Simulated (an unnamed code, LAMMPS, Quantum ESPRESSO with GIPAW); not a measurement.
# Ge9Li4O20: from melt to NMR spectrum, part 3 of 3

LAMMPS, the unnamed code and Quantum ESPRESSO with GIPAW; PBE.

So far. Step 3 (Field gradients): The largest coupling is 46.4 MHz, on Ge7 (Ge[4]).

### Step 6. NMR parameters atom by atom

To read the numbers as a spectroscopist would, each atom is sorted by its first and second neighbours.

Reference lines, from the same functional and files: 7Li: δ = (88.02 − σ), zero at aqueous Li+, fitted to 7 measured sites in Li2CO3, Li2O, Li2S, Li2Si2O5, Li3PO4, LiF and SrLi2SiO4, with a scatter of 0.56 ppm (standard error over the points kept). Those crystals were relaxed in atoms and cell by the unnamed code on the PAW set used for this model (soft_1). The σ that goes into the line is σ_iso plus the shape term of a spherical sample, 7.7 ppm here.

The shieldings hold no macroscopic shape term. Neighbours count within bond cut-offs, each next neighbour once, also across a shared edge; Qn counts bridges to any network cation, and angles are those at anions between two network cations; modifiers count anions within a fixed reach (Li 2.6, Na and Ca 3.0, Sr 3.2, Ba 3.4, K 3.45 Å to O), and bonds to H stay out of an anion's mean; (×n) marks like atoms. Qn is a tetrahedron with n bridging anions; a number in brackets is a coordination number. C_Q is for 7Li, 17O and 73Ge.

```
atom       surroundings    further  mean bond (Å)  bridge angle (°)  σ_iso (ppm)  span (ppm)  δ_iso (ppm)  C_Q (MHz)   η_Q
 Ge1              Ge[4]  next 4 Ge          1.778               133         1368          89            -      -22.2  0.52
 Ge2              Ge[4]  next 4 Ge          1.769               130         1343         140            -      -20.3  0.52
 Ge3              Ge[4]  next 3 Ge          1.793               128         1347         321            -       39.5  0.26
 Ge4              Ge[4]  next 4 Ge          1.774               135         1369         125            -       21.6  0.94
 Ge5              Ge[4]  next 3 Ge          1.774               131         1338         333            -       40.6  0.75
 Ge6              Ge[5]  next 5 Ge          1.855               136         1479         166            -      -31.9  0.53
 Ge7              Ge[4]  next 3 Ge          1.771               136         1345         300            -       46.4  0.47
 Ge8              Ge[4]  next 4 Ge          1.789               128         1357         189            -      -31.2  0.52
 Ge9              Ge[4]  next 4 Ge          1.783               128         1348          25            -       9.69  0.32
Li10              Li[4]          -          1.969                 -        78.65         9.1         1.65     -0.127  0.56
Li11              Li[4]          -          1.956                 -        78.95        14.4         1.35     -0.240  0.98
Li12              Li[3]          -          2.024                 -        80.39        16.3        -0.08     -0.285  0.72
Li13              Li[4]          -          2.023                 -        79.83        11.5         0.47      0.133  0.47
 O14   bridging Ge-O-Ge          -          1.770               151        171.6        76.5            -      -9.67  0.22
 O15   bridging Ge-O-Ge  near 1 Li          1.856               139        119.2       130.4            -      -8.37  0.36
 O16   bridging Ge-O-Ge  near 1 Li          1.810               115        136.3        96.9            -      -7.43  0.92
 O17   bridging Ge-O-Ge  near 1 Li          1.837               123        103.1       124.9            -      -7.86  0.70
 O18   bridging Ge-O-Ge          -          1.773               132        149.2        88.2            -      -7.97  0.66
 O19   bridging Ge-O-Ge          -          1.773               139        161.5        82.6            -      -8.30  0.52
 O20   bridging Ge-O-Ge  near 1 Li          1.790               142        154.4        97.5            -      -8.55  0.36
 O21   bridging Ge-O-Ge  near 1 Li          1.815               130        152.1        89.2            -      -8.19  0.60
 O22  non-bridging Ge-O  near 2 Li          1.702                 -        165.6       102.8            -      -6.96  0.13
 O23   bridging Ge-O-Ge          -          1.779               123        152.8        74.7            -      -7.52  0.80
 O24   bridging Ge-O-Ge          -          1.772               126        145.7        68.0            -      -7.79  0.62
 O25   bridging Ge-O-Ge          -          1.759               162        158.1       105.6            -      -9.71  0.09
 O26   bridging Ge-O-Ge  near 1 Li          1.801               127         75.8       194.6            -      -6.95  0.84
 O27   bridging Ge-O-Ge  near 1 Li          1.815               124        136.0        62.2            -      -7.40  0.80
 O28   bridging Ge-O-Ge          -          1.757               138        146.6        62.6            -      -8.74  0.43
 O29  non-bridging Ge-O  near 2 Li          1.712                 -        153.0       131.2            -      -7.31  0.18
 O30   bridging Ge-O-Ge  near 1 Li          1.821               116        134.9        68.9            -       7.14  0.98
 O31  non-bridging Ge-O  near 3 Li          1.731                 -        153.4       118.7            -      -7.30  0.20
 O32   bridging Ge-O-Ge          -          1.793               122        127.5        68.7            -      -8.18  0.78
 O33   bridging Ge-O-Ge          -          1.806               131         72.0       145.3            -      -8.25  0.59
```

Gathered by surroundings (P_Q = |C_Q| (1 + η²/3)^½):

```
nucleus       surroundings  atoms  scale  mean (ppm)     range (ppm)  mean P_Q (MHz)
    7Li              Li[4]      3  δ_iso        1.16    0.47 to 1.65           0.182
    7Li              Li[3]      1  δ_iso       -0.08               -           0.309
    17O   bridging Ge-O-Ge     17  σ_iso       135.1   72.0 to 171.6            8.64
    17O  non-bridging Ge-O      3  σ_iso       157.3  153.0 to 165.6            7.23
   73Ge              Ge[4]      8  σ_iso        1352    1338 to 1369           30.46
   73Ge              Ge[5]      1  σ_iso        1479               -           33.40
```

Simulated spectrum: 7Li fast MAS, 9.4 T (155.6 MHz), central transition to second order, lines broadened by 0.4 ppm; rigid lattice, with dipolar and J couplings and satellite transitions left out.

δ (ppm), intensity and a bar:
```
     3.33       0.00 
     3.17       0.01 
     3.02       0.01 
     2.87       0.01 
     2.72       0.01 
     2.57       0.01 
     2.41       0.02 #
     2.26       0.03 #
     2.11       0.05 ##
     1.96       0.18 #####
     1.80       0.53 ################
     1.65       0.94 ############################
     1.58       1.00 ##############################
     1.50       0.98 #############################
     1.35       0.98 #############################
     1.20       0.81 ########################
     1.04       0.40 ############
     0.89       0.18 #####
     0.74       0.27 ########
     0.59       0.65 ###################
     0.46       0.87 ##########################
     0.43       0.87 ##########################
     0.28       0.56 #################
     0.13       0.36 ###########
    -0.02       0.58 #################
    -0.18       0.83 #########################
    -0.33       0.59 ##################
    -0.48       0.22 #######
    -0.63       0.07 ##
    -0.78       0.03 #
    -0.94       0.02 
    -1.09       0.01 
    -1.24       0.01 
    -1.39       0.01 
    -1.55       0.01 
    -1.70       0.00 
    -1.85       0.00 
    -1.99       0.00
```

Well-separated maxima, weaker and overlapping ones left out (ppm: height): 1.58: 1.00, 0.46: 0.87, -0.18: 0.83.

### Step 7. Results

| Quantity | Value |
| --- | --- |
| non-bridging anions per network cation | 0.33 |
| 7Li, Li with 4 neighbours | 3 atoms, mean δ_iso 1.16 ppm, mean P_Q 0.18 MHz |
| 7Li, Li with 3 neighbours | 1 atom, mean δ_iso -0.08 ppm, mean P_Q 0.31 MHz |
| 17O, bridging Ge-O-Ge | 17 atoms, mean σ_iso 135.1 ppm, mean P_Q 8.64 MHz |
| 17O, non-bridging Ge-O | 3 atoms, mean σ_iso 157.3 ppm, mean P_Q 7.23 MHz |
| 73Ge, Ge with 4 neighbours | 8 atoms, mean σ_iso 1352 ppm, mean P_Q 30.46 MHz |
| 73Ge, Ge with 5 neighbours | 1 atom, mean σ_iso 1479 ppm, mean P_Q 33.40 MHz |

The 33 atoms fall into 6 classes of surroundings; 7Li covers δ_iso -0.08 to 1.65 ppm over Li[4] and Li[3]. Non-bridging oxygens have smaller couplings than bridging ones (mean P_Q 7.2 against 8.6 MHz), as their bonds to the modifiers are more ionic. Higher coordination shields Ge: the mean shift (read from the shieldings) drops by 127 ppm for each further neighbour, judged on single atoms in some classes. The cell shrank by 0.9 % in volume. A cell this small, quenched at 50 K/ps, samples local units but gives no reliable shares of them. Strain and the lack of motion tend to raise the couplings of tetrahedral and modifier sites above measured ones. In tests on four oxide crystals this set-up gave field gradients 4 to 9 % above those of a second PAW code at oxygen, and 6 % below at Al in corundum. The k mesh (2×2×2, shifted) is coarse and was not converged for this cell.

Wall times in the study that this comes from, which may hold more runs than are used here (Li4Ge9O20, 33 atoms), on shared hosts:

| program | run | level | k-mesh | cutoff | hardware | wall time |
| --- | --- | --- | --- | --- | --- | --- |
| unnamed code | cell relaxation | PBE | 2×2×2 | 420 eV | 8 threads of Arm Neoverse V2 | 64 s |
| unnamed code | SCF and fields at the nuclei | PBE | 2×2×2 | 420 eV | 8 threads of Arm Neoverse V2 | 9.1 s |

Each time is that of one step. Some steps read the files of earlier runs, which need not all be listed here.

[Banner, clock, file and message-heading lines were taken out of the pw.x and gipaw.x logs.]

[Logs are printed without paths, hosts, clocks, repeated set-up lines and the standing remarks that a program may print on its own settings, such as how far it seeks lower states.]

[Hosts, paths, dates, database ids (printed as entryN), source tags and the programs' standing remarks are cut or masked in the printed files.]

[Where a shifted k mesh is named, it is that of the shielding runs; field gradients and relaxations by the unnamed code can have run on the unshifted mesh.]

[This study's Quantum ESPRESSO runs used a patched development version (8.0dev).]
